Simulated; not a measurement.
Entries from a set of simulations; values are calculated unless marked as measured.

### Phonons of TlBMo3 (Mo3TlB antiperovskite)

It takes space group Pm-3m (No. 221, cubic). The conventional cell has a = 4.234 Å, b = 4.234 Å, c = 4.234 Å, α = 90.00°, β = 90.00°, γ = 90.00°. Tl has 12 Mo at 2.99 Å nearest. Mo has 2 B at 2.12 Å and 4 Tl at 2.99 Å and 8 Mo at 2.99 Å nearest. B has 6 Mo at 2.12 Å nearest. Farther neighbours are not listed.

```
Tl Mo B
1.0
     4.23381    0.00000    0.00000
     0.00000    4.23381    0.00000
     0.00000    0.00000    4.23381
Tl Mo B
1 3 1
Direct
  0.00000 0.00000 0.00000
  0.50000 0.50000 0.00000
  0.50000 0.00000 0.50000
  0.00000 0.50000 0.50000
  0.50000 0.50000 0.50000
```

```
method                                              : DFT PBEsol, scalar-relativistic, plane waves, PAW
program                                             : unnamed code
settings of one run                                 : cutoff 420 eV, 6×6×6 k-mesh, Methfessel-Paxton occupations, smearing width 0.2 eV, 2×2×2 q-mesh
cost                                                : 6 runs, 5.1 min in all on 4 threads of Arm Neoverse V1, shared host (the runs of this entry)
notes                                               : The structure was built from a prototype and need not be the compound’s stable phase. The program’s warnings: vibrations at or below zero. No spin–orbit coupling, which matters for Tl. The structure is a hand-built model. The structure was built by hand as an ordered model, and its stability against other phases was not tested.
phonon run of the rows without a label of their own : PBEsol, q 2×2×2, k 6×6×6
softest mode on the q mesh                          : -48.2 cm⁻¹ at q = (0, 0.5, 0)
highest frequency, solved or plainly interpolated   : 718 cm⁻¹
```

The lattice is dynamically unstable at this level: a mode at q = (0, 0.5, 0) is imaginary, 48.2i cm⁻¹, so no harmonic coupling constant or resistivity is defined for this structure. These meshes are coarse, and single modes of a metal can move by tens of cm⁻¹ with the k mesh. Spin–orbit coupling, left out here, matters for Tl.

[Logs are printed without paths, hosts, clocks, repeated set-up lines and the standing remarks that a program may print on its own settings, such as how far it seeks lower states.]

[Hosts, paths, dates, database ids (printed as entryN), source tags and the programs' standing remarks are cut or masked in the printed files.]
